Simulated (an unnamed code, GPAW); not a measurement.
# Geometry or basis: what sets the conductance of a W chain with an N atom bridging one bond, part 3 of 4

Aim: the conductance of a W chain with an N atom bridging one bond after relaxation, and whether geometry, basis or functional moves it most.

GPAW 26.7.0 and the unnamed code; unnamed-code plane waves; relaxation of the junction with the lead ends held; PAW set soft_1 (the session's first sound run).

So far, transmission at the Fermi level (one spin): step 3 (plane waves, PBE) 1.24.

## Step 4: Double-zeta polarised basis

The script solves lead and junction separately, takes H and S in the orbital basis, and joins semi-infinite leads through their self-energies; the dzp basis is the working standard.

This step: GPAW LCAO, PAW setups; Landauer transmission from Green's functions with principal layers (ASE), zero bias (GPAW 26.7.0).

The input, run.py:

```python
import json
import numpy as np
from ase import Atoms
from ase.transport.calculators import TransportCalculator
from gpaw import GPAW, FermiDirac
from gpaw.lcao.tools import get_lcao_hamiltonian
from scipy.linalg import eigh

# The junction with lead layers at both ends, along the third cell vector
device = Atoms(
    ['W', 'W', 'W', 'W', 'W', 'W', 'W', 'W', 'N', 'W', 'W', 'W', 'W', 'W', 'W', 'W', 'W'],
    positions=[
        [4.50000, 4.50000, 1.12500],
        [4.50000, 4.50000, 3.37500],
        [4.50000, 4.50000, 5.62500],
        [4.50000, 4.50000, 7.87500],
        [4.50000, 4.50000, 10.12500],
        [4.50000, 4.50000, 12.37500],
        [5.93809, 5.73341, 13.75058],
        [4.67041, 4.56413, 15.24586],
        [5.03605, 4.90379, 17.02629],
        [5.60735, 4.32072, 18.76215],
        [4.43160, 5.08723, 20.39552],
        [4.50000, 4.50000, 23.82500],
        [4.50000, 4.50000, 26.07500],
        [4.50000, 4.50000, 28.32500],
        [4.50000, 4.50000, 30.57500],
        [4.50000, 4.50000, 32.82500],
        [4.50000, 4.50000, 35.07500]],
    cell=[[9.0, 0.0, 0.0], [0.0, 9.0, 0.0], [0.0, 0.0, 36.2]],
    pbc=True)

# One principal layer of the lead: the first 5 atoms of the device
lead = Atoms(
    ['W', 'W', 'W', 'W', 'W'],
    positions=[
        [4.50000, 4.50000, 1.12500],
        [4.50000, 4.50000, 3.37500],
        [4.50000, 4.50000, 5.62500],
        [4.50000, 4.50000, 7.87500],
        [4.50000, 4.50000, 10.12500]],
    cell=[[9.0, 0.0, 0.0], [0.0, 9.0, 0.0], [0.0, 0.0, 11.25]],
    pbc=True)

settings = dict(mode='lcao', basis='dzp', xc='PBE', h=0.18,
                occupations=FermiDirac(0.1), maxiter=250,
                mixer=dict(beta=0.1, nmaxold=8, weight=100.0),
                convergence=dict(density=0.0001))
energies = np.arange(-2, 2 + 1e-9, 0.025)
eta = 0.0001
n1, n2 = 1, 1
# k and -k transmit alike, so half of the mesh across the current serves
mesh = [(i, j) for i in range(n1) for j in range(n2) if (i, j) <= (-i % n1, -j % n2)]
weights = np.array([1 if (i, j) == (-i % n1, -j % n2) else 2 for i, j in mesh]) / (n1 * n2)


def ground_state(atoms, size, txt):
    atoms.calc = GPAW(kpts={'size': size, 'gamma': True}, symmetry={'tolerance': 1e-3}, txt=txt, **settings)
    atoms.get_potential_energy()
    return atoms.calc.get_fermi_level()


def blocks(atoms, fermi, points, nz, cells):
    """H - E_F S and S between cell 0 and the cells above it, at each point across the current."""
    kz = np.arange(nz) / nz
    calc = atoms.calc.fixed_density(kpts=[(*k, z) for k in points for z in kz], symmetry='off', txt=None)
    H, S = get_lcao_hamiltonian(calc)
    H = (H - fermi * S).reshape(len(H), len(points), nz, *S.shape[1:])
    S = S.reshape(H.shape[1:])
    phases = [np.exp(-2j * np.pi * kz * R) / nz for R in cells]
    return [(np.einsum('skzij,z->ksij', H, p), np.einsum('kzij,z->kij', S, p)) for p in phases]


def pair(a, b):
    return np.block([[a, b], [b.T.conj(), a]])


def count_channels(h, s, cells, nk=240):
    """Half the number of times that the lead's bands cross each energy, unfolded to its shortest repeat."""
    b = len(h) // cells
    bands = []
    for k in (np.arange(nk + 1) + 0.5) / nk:
        hk, sk = h[:b, :b].copy(), s[:b, :b].copy()
        for R in range(1, cells):
            phase, block = np.exp(2j * np.pi * k * R), slice(R * b, (R + 1) * b)
            hk += h[:b, block] * phase + (h[:b, block] * phase).T.conj()
            sk += s[:b, block] * phase + (s[:b, block] * phase).T.conj()
        w, u = eigh(sk)
        x = u[:, w > 1e-5] / w[w > 1e-5]**0.5  # drop near-dependent combinations
        bands.append(np.r_[eigh(x.T.conj() @ hk @ x, eigvals_only=True), [1e9] * (w <= 1e-5).sum()])
    below = np.array(bands)[:, :, None] < energies
    return (below[1:] != below[:-1]).sum((0, 1)) / 2


fermi_lead = ground_state(lead, (1, 1, 10), 'lead.txt')
fermi_device = ground_state(device, (1, 1, 2), 'device.txt')
T, channels, eigen, tail, misfit, shifts = [], [], [], 0.0, 0.0, []
for first in range(0, len(mesh), 384):
    points = [(i / n1, j / n2) for i, j in mesh[first:first + 384]]
    (H0k, S0k), (H1k, S1k), (H2k, _) = blocks(lead, fermi_lead, points, 5, range(3))
    [(Hk, Sk)] = blocks(device, fermi_device, points, 2, [0])
    tail = max(tail, abs(H2k).max())
    for H0, S0, H1, S1, H, S in zip(H0k, S0k, H1k, S1k, Hk, Sk):
        n = len(S0)
        # Shift the lead onto the potential of the device's first layer
        shift = ((H[:, 0, 0] - H0[:, 0, 0]) / S0[0, 0]).real.mean()
        shifts.append(shift)
        misfit = max(misfit, abs(H[:, :n, :n] - H0 - shift * S0).max())
        Tk, Ck, Ek = [], [], []
        for s in range(len(H)):
            t = s % len(H0)  # a lead without moments serves both spins
            h1, s1 = pair(H0[t] + shift * S0, H1[t] + shift * S1), pair(S0, S1)
            leads = dict(h1=h1, s1=s1, energies=energies, eta=eta, eta1=eta, eta2=eta)
            calc = TransportCalculator(h=H[s], s=S, eigenchannels=3, **leads)
            Tk.append(calc.get_transmission())
            Ek.append(np.sort(calc.eigenchannels_ne, axis=0)[::-1])
            Ck.append(count_channels(h1, s1, 10))
        T.append(Tk)
        channels.append(Ck)
        eigen.append(Ek)
T, channels = np.array(T), np.array(channels)
mean, open_channels = np.einsum('kse,k->se', T, weights), np.einsum('kse,k->se', channels, weights)

print(f'basis functions: device {len(S)}, principal layer {n}')
print(f'Fermi level: lead {fermi_lead:.4f} eV, device {fermi_device:.4f} eV; lead shifted by {np.mean(shifts):.4f} eV')
print(f'largest coupling past the next layer {tail:.2e} eV, largest misfit of the first layer {misfit:.3f} eV')
print('  E-E_F (eV)   ' + 'T (one spin)  channels')
for e, t, c in zip(energies, mean.T, open_channels.T):
    print(f'{e:10.3f}  ', *[f'{x:11.4e}' for x in t], *[f'{x:9.4f}' for x in c])

kT = 8.617333e-5 * 300
fine = np.linspace(energies[0], energies[-1], 4001)
both = np.exp(np.interp(fine, energies, np.log(np.maximum(mean.sum(0) * 2 / len(mean), 1e-30))))
fermi = lambda mu: 1 / (1 + np.exp(np.clip((fine - mu) / kT, -200, 200)))
slope = fermi(0) * (1 - fermi(0)) / kT
G = np.trapezoid(both * slope, fine) / 2
seebeck = -np.trapezoid(both * slope * fine, fine) / (2 * G * 300) * 1e6
print(f'conductance at 300 K: {G:.5g} G0 a cell; thermopower {seebeck:.4g} uV/K')
bias = [0.1, 0.2, 0.5, 1.0, 1.5, 2.0]
current = [38.74 * np.trapezoid(both * (fermi(V / 2) - fermi(-V / 2)), fine) for V in bias]
for V, I in zip(bias, current):
    print(f'current from the zero-bias T(E) at {V} V: {I:.5g} uA')
zero = abs(energies).argmin()
json.dump(dict(energies=energies.tolist(), T=mean.tolist(), channels=open_channels.tolist(), G=G, seebeck=seebeck,
               bias=bias, current=current, tail=tail, misfit=misfit, shift=np.mean(shifts), n_device=len(S), n_lead=n,
               fermi=[fermi_lead, fermi_device], energy=device.get_potential_energy(),
               moments=device.get_magnetic_moments().tolist(), mesh=mesh, weights=weights.tolist(),
               T_k=T[:, :, zero].tolist(), eigen=np.array(eigen[0]).tolist()), open('result.json', 'w'))
```

The run is started by

```
OMP_NUM_THREADS=1 OPENBLAS_NUM_THREADS=1 python run.py
```

The log of the run:

```text
basis functions: device 477, principal layer 145
Fermi level: lead -2.6611 eV, device -2.4717 eV; lead shifted by -0.0027 eV
largest coupling past the next layer 7.88e-06 eV, largest misfit of the first layer 0.208 eV
  E-E_F (eV)   T (one spin)  [channel counts left out]
    -2.000    1.8892e-01
    -1.975    2.4156e-01
    -1.950    2.6998e-01
    -1.925    2.4380e-01
    -1.900    1.9407e-01
    -1.875    1.5388e-01
    -1.850    1.2834e-01
    -1.825    1.1355e-01
    -1.800    1.0585e-01
    -1.775    1.0302e-01
    -1.750    1.0390e-01
    -1.725    1.0810e-01
    -1.700    1.1552e-01
    -1.675    1.2669e-01
    -1.650    1.4266e-01
    -1.625    1.6523e-01
[...]
1.825    8.5314e-01
     1.850    1.3703e-01
     1.875    1.8582e-02
     1.900    1.3996e-01
     1.925    2.5632e-02
     1.950    1.5267e-01
     1.975    1.2557e-01
     2.000    1.2215e-01
conductance at 300 K: 1.2393 G0 a cell; thermopower 6.065 uV/K
current from the zero-bias T(E) at 0.1 V: 9.5293 uA
current from the zero-bias T(E) at 0.2 V: 18.649 uA
current from the zero-bias T(E) at 0.5 V: 41.117 uA
current from the zero-bias T(E) at 1.0 V: 60.775 uA
current from the zero-bias T(E) at 1.5 V: 74.395 uA
current from the zero-bias T(E) at 2.0 V: 92.763 uA
```

Numbers from this step:

```yaml
conductance: 1.239 G₀
largest_coupling_past_the_next_principal_layer: 7.88e-6 eV
largest_misfit_of_the_first_principal_layer: 0.2077 eV
shift_that_aligns_the_lead: -0.002745 eV
basis_functions_of_the_junction: 477
basis_functions_of_a_principal_layer: 145
transmission_at_the_fermi_level_one_spin: 1.268
```

One spin. Table of transmission, zone mean by energy, zero at the Fermi level:

| energy (eV) | transmission, zone mean |
| --- | --- |
| -2.000 | 0.189 |
| -1.900 | 0.194 |
| -1.800 | 0.106 |
| -1.700 | 0.116 |
| -1.600 | 0.198 |
| -1.500 | 0.608 |
| -1.450 | 0.944 |
| -1.400 | 0.483 |
| -1.300 | 0.110 |
| -1.200 | 0.649 |
| -1.100 | 0.255 |
| -1.000 | 0.103 |
| -0.900 | 0.0919 |
| -0.800 | 0.0977 |
| -0.700 | 0.117 |
| -0.600 | 0.161 |
| -0.500 | 0.243 |
| -0.400 | 0.402 |
| -0.300 | 0.689 |
| -0.200 | 1.03 |
| -0.100 | 1.25 |
| -0.050 | 1.29 |
| 0.000 | 1.27 |
| 0.100 | 1.05 |
| 0.200 | 0.795 |
| 0.300 | 0.595 |
| 0.400 | 0.454 |
| 0.500 | 0.391 |
| 0.600 | 0.479 |
| 0.700 | 0.651 |
| 0.800 | 0.865 |
| 0.875 | 0.949 |
| 0.900 | 0.927 |
| 1.000 | 0.737 |
| 1.100 | 0.618 |
| 1.200 | 0.609 |
| 1.300 | 0.792 |
| 1.400 | 1.21 |
| 1.425 | 1.22 |
| 1.500 | 1.09 |
| 1.600 | 0.471 |
| 1.700 | 0.187 |
| 1.800 | 0.323 |
| 1.825 | 0.853 |
| 1.900 | 0.140 |
| 2.000 | 0.122 |

Not self-consistent under bias; the bias window is split evenly. Table of current through one cell, from the zero-bias transmission by bias:

| bias (V) | current through one cell, from the zero-bias transmission (μA) |
| --- | --- |
| 0.100 | 9.53 |
| 0.200 | 18.6 |
| 0.500 | 41.1 |
| 1.000 | 60.8 |
| 1.500 | 74.4 |
| 2.000 | 92.8 |

Table of transmission of the three most open eigenchannels by energy, zero at the Fermi level:

| energy (eV) | channel 1 | channel 2 | channel 3 |
| --- | --- | --- | --- |
| -2.000 | 0.145 | 0.0388 | 0.00537 |
| -1.800 | 0.0654 | 0.0344 | 0.00607 |
| -1.600 | 0.179 | 0.0116 | 0.00649 |
| -1.400 | 0.463 | 0.0146 | 0.00472 |
| -1.200 | 0.630 | 0.0144 | 0.00451 |
| -1.000 | 0.0929 | 0.00892 | 0.00109 |
| -0.800 | 0.0881 | 0.00941 | 1.5e-4 |
| -0.600 | 0.131 | 0.0282 | 0.00206 |
| -0.400 | 0.305 | 0.0935 | 0.00332 |
| -0.200 | 0.773 | 0.251 | 0.00564 |
| 0.000 | 0.793 | 0.462 | 0.0112 |
| 0.200 | 0.655 | 0.114 | 0.0246 |
| 0.400 | 0.333 | 0.0938 | 0.0250 |
| 0.600 | 0.367 | 0.0657 | 0.0455 |
| 0.800 | 0.695 | 0.159 | 0.0116 |
| 1.000 | 0.583 | 0.151 | 0.00338 |
| 1.200 | 0.439 | 0.168 | 0.00243 |
| 1.400 | 0.959 | 0.238 | 0.0105 |
| 1.600 | 0.370 | 0.0844 | 0.0165 |
| 1.800 | 0.261 | 0.0615 | 2.9e-4 |
| 2.000 | 0.122 | 3.4e-6 | 8.5e-9 |

At the Fermi level T is 1.27 against 1.24 in plane waves. Couplings past the next layer reach 7.9e-6 eV, small enough to drop; the matrix elements of the cell's first layer differ from the bulk lead's by up to 0.21 eV. That layer keeps its own values in the calculation, and only beyond it is the lead taken as perfect. The Fermi levels of lead and junction count from different zeros of potential, one for each periodic cell; with both set to zero, the small remaining shift is what aligns them. Without spin-orbit coupling, which is large for these atoms, channel counts and T are those of the scalar-relativistic bands. By hand: G = 1.239 × 77.48 μS = 96.0 μS, a resistance of 10.4 kΩ; at 0.1 V a linear junction would pass 9.60 μA, and the integral over the bias window gives 9.53 μA.

## Step 5: Single-zeta polarised basis

The second zeta is dropped, the polarisation orbitals stay.

run.py: that of step 4 with these lines changed.

```diff
@@ -44,3 +44,3 @@
 
-settings = dict(mode='lcao', basis='dzp', xc='PBE', h=0.18,
+settings = dict(mode='lcao', basis='szp(dzp)', xc='PBE', h=0.18,
                 occupations=FermiDirac(0.1), maxiter=250,
```

The log of the run:

```text
basis functions: device 265, principal layer 80
Fermi level: lead -2.6335 eV, device -2.4582 eV; lead shifted by -0.0087 eV
largest coupling past the next layer 7.88e-06 eV, largest misfit of the first layer 0.203 eV
  E-E_F (eV)   T (one spin)  [channel counts left out]
    -2.000    2.4330e-01
    -1.975    2.0624e-01
    -1.950    1.6414e-01
[...]
1.975    1.0167e-01
     2.000    1.0293e-01
conductance at 300 K: 1.2129 G0 a cell; thermopower 5.725 uV/K
current from the zero-bias T(E) at 0.1 V: 9.3404 uA
current from the zero-bias T(E) at 0.2 V: 18.353 uA
current from the zero-bias T(E) at 0.5 V: 41.095 uA
current from the zero-bias T(E) at 1.0 V: 60.952 uA
current from the zero-bias T(E) at 1.5 V: 74.09 uA
current from the zero-bias T(E) at 2.0 V: 92.1 uA
```

This step gave:

| Quantity | Value |
| --- | --- |
| conductance | 1.213 G₀ |
| largest misfit of the first principal layer | 0.2032 eV |
| shift that aligns the lead | -0.008747 eV |
| basis functions of the junction | 265 |
| basis functions of a principal layer | 80 |
| transmission at the Fermi level (one spin) | 1.235 |

The conductance, 1.21 G₀, lies 2.1 % below that of the dzp run.

## Step 6: Minimal basis

One function for each valence shell of the setup, as for a first survey of a large system.

run.py: that of step 5 with these lines changed.

```diff
@@ -44,3 +44,3 @@
 
-settings = dict(mode='lcao', basis='szp(dzp)', xc='PBE', h=0.18,
+settings = dict(mode='lcao', basis='sz(dzp)', xc='PBE', h=0.18,
                 occupations=FermiDirac(0.1), maxiter=250,
```

The log of the run:

```text
basis functions: device 212, principal layer 65
Fermi level: lead -2.6779 eV, device -2.4849 eV; lead shifted by -0.0120 eV
largest coupling past the next layer 7.88e-06 eV, largest misfit of the first layer 0.212 eV
  E-E_F (eV)   T (one spin)  [channel counts left out]
    -2.000    2.3552e-01
    -1.975    1.9182e-01
    -1.950    1.5092e-01
[...]
1.975    1.0466e-01
     2.000    1.0198e-01
conductance at 300 K: 1.2005 G0 a cell; thermopower 5.954 uV/K
current from the zero-bias T(E) at 0.1 V: 9.242 uA
current from the zero-bias T(E) at 0.2 V: 18.147 uA
current from the zero-bias T(E) at 0.5 V: 40.522 uA
current from the zero-bias T(E) at 1.0 V: 60.107 uA
current from the zero-bias T(E) at 1.5 V: 73.129 uA
current from the zero-bias T(E) at 2.0 V: 91.161 uA
```

This step gave:

```
conductance                                 : 1.200 G₀
thermopower                                 : 5.954 μV/K
largest misfit of the first principal layer : 0.2115 eV
shift that aligns the lead                  : -0.01203 eV
basis functions of the junction             : 212
basis functions of a principal layer        : 65
transmission at the Fermi level (one spin)  : 1.223
```

One spin. Transmission, zone mean against energy, zero at the Fermi level:

| energy (eV) | transmission, zone mean |
| --- | --- |
| -2.000 | 0.236 |
| -1.800 | 0.0894 |
| -1.600 | 0.254 |
| -1.500 | 0.924 |
| -1.400 | 0.213 |
| -1.225 | 0.961 |
| -1.200 | 0.845 |
| -1.000 | 0.0931 |
| -0.800 | 0.0941 |
| -0.600 | 0.158 |
| -0.400 | 0.408 |
| -0.200 | 1.03 |
| -0.050 | 1.25 |
| 0.000 | 1.22 |
| 0.200 | 0.803 |
| 0.400 | 0.443 |
| 0.600 | 0.428 |
| 0.800 | 0.901 |
| 0.850 | 0.944 |
| 1.000 | 0.709 |
| 1.200 | 0.662 |
| 1.400 | 1.21 |
| 1.600 | 0.399 |
| 1.800 | 0.160 |
| 2.000 | 0.102 |

The conductance, 1.20 G₀, lies 3.1 % below that of the dzp run.

## Step 7: LDA in the dzp basis: xc = "LDA"

Back in the dzp basis, the functional changes from PBE to LDA, to set the spread between functionals beside that between bases.

run.py: that of step 6 with these lines changed.

```diff
@@ -44,3 +44,3 @@
 
-settings = dict(mode='lcao', basis='sz(dzp)', xc='PBE', h=0.18,
+settings = dict(mode='lcao', basis='dzp', xc='LDA', h=0.18,
                 occupations=FermiDirac(0.1), maxiter=250,
```

The log of the run:

```text
basis functions: device 477, principal layer 145
Fermi level: lead -2.9105 eV, device -2.7283 eV; lead shifted by -0.0064 eV
largest coupling past the next layer 8.10e-06 eV, largest misfit of the first layer 0.206 eV
  E-E_F (eV)   T (one spin)  [channel counts left out]
    -2.000    1.5435e-01
    -1.975    1.9814e-01
    -1.950    2.4983e-01
[...]
1.975    8.8239e-02
     2.000    8.6861e-02
conductance at 300 K: 1.2542 G0 a cell; thermopower 5.897 uV/K
current from the zero-bias T(E) at 0.1 V: 9.638 uA
current from the zero-bias T(E) at 0.2 V: 18.834 uA
current from the zero-bias T(E) at 0.5 V: 41.321 uA
current from the zero-bias T(E) at 1.0 V: 60.983 uA
current from the zero-bias T(E) at 1.5 V: 75.383 uA
current from the zero-bias T(E) at 2.0 V: 93.92 uA
```

Numbers from this step:

```
conductance                                    : 1.254 G₀
thermopower                                    : 5.897 μV/K
largest coupling past the next principal layer : 8.10e-6 eV
largest misfit of the first principal layer    : 0.2063 eV
shift that aligns the lead                     : -0.006380 eV
basis functions of the junction                : 477
basis functions of a principal layer           : 145
transmission at the Fermi level (one spin)     : 1.286
```

One spin. Transmission, zone mean against energy, zero at the Fermi level:

| energy (eV) | transmission, zone mean |
| --- | --- |
| -2.000 | 0.154 |
| -1.900 | 0.247 |
| -1.800 | 0.118 |
| -1.700 | 0.115 |
| -1.600 | 0.182 |
| -1.500 | 0.507 |
| -1.450 | 0.903 |
| -1.400 | 0.632 |
| -1.300 | 0.146 |
| -1.225 | 0.854 |
| -1.200 | 0.694 |
| -1.100 | 0.233 |
| -1.000 | 0.102 |
| -0.900 | 0.0919 |
| -0.800 | 0.0983 |
| -0.700 | 0.118 |
| -0.600 | 0.163 |
| -0.500 | 0.245 |
| -0.400 | 0.404 |
| -0.300 | 0.689 |
| -0.200 | 1.03 |
| -0.100 | 1.26 |
| -0.025 | 1.30 |
| 0.000 | 1.29 |
| 0.100 | 1.06 |
| 0.200 | 0.793 |
| 0.300 | 0.589 |
| 0.400 | 0.449 |
| 0.500 | 0.406 |
| 0.600 | 0.522 |
| 0.700 | 0.699 |
| 0.800 | 0.901 |
| 0.850 | 0.954 |
| 0.900 | 0.915 |
| 1.000 | 0.730 |
| 1.100 | 0.621 |
| 1.200 | 0.629 |
| 1.300 | 0.856 |
| 1.400 | 1.23 |
| 1.500 | 1.13 |
| 1.600 | 0.491 |
| 1.700 | 0.234 |
| 1.800 | 0.149 |
| 1.900 | 0.301 |
| 2.000 | 0.0869 |

The conductance, 1.25 G₀, lies 1.2 % above that of the dzp run.

(Part 3 of 4 ends here.)

[Logs are printed without paths, hosts, clocks, repeated set-up lines and the standing remarks that a program may print on its own settings, such as how far it seeks lower states.]

[Hosts, paths, dates, database ids (printed as entryN), source tags and the programs' standing remarks are cut or masked in the printed files.]
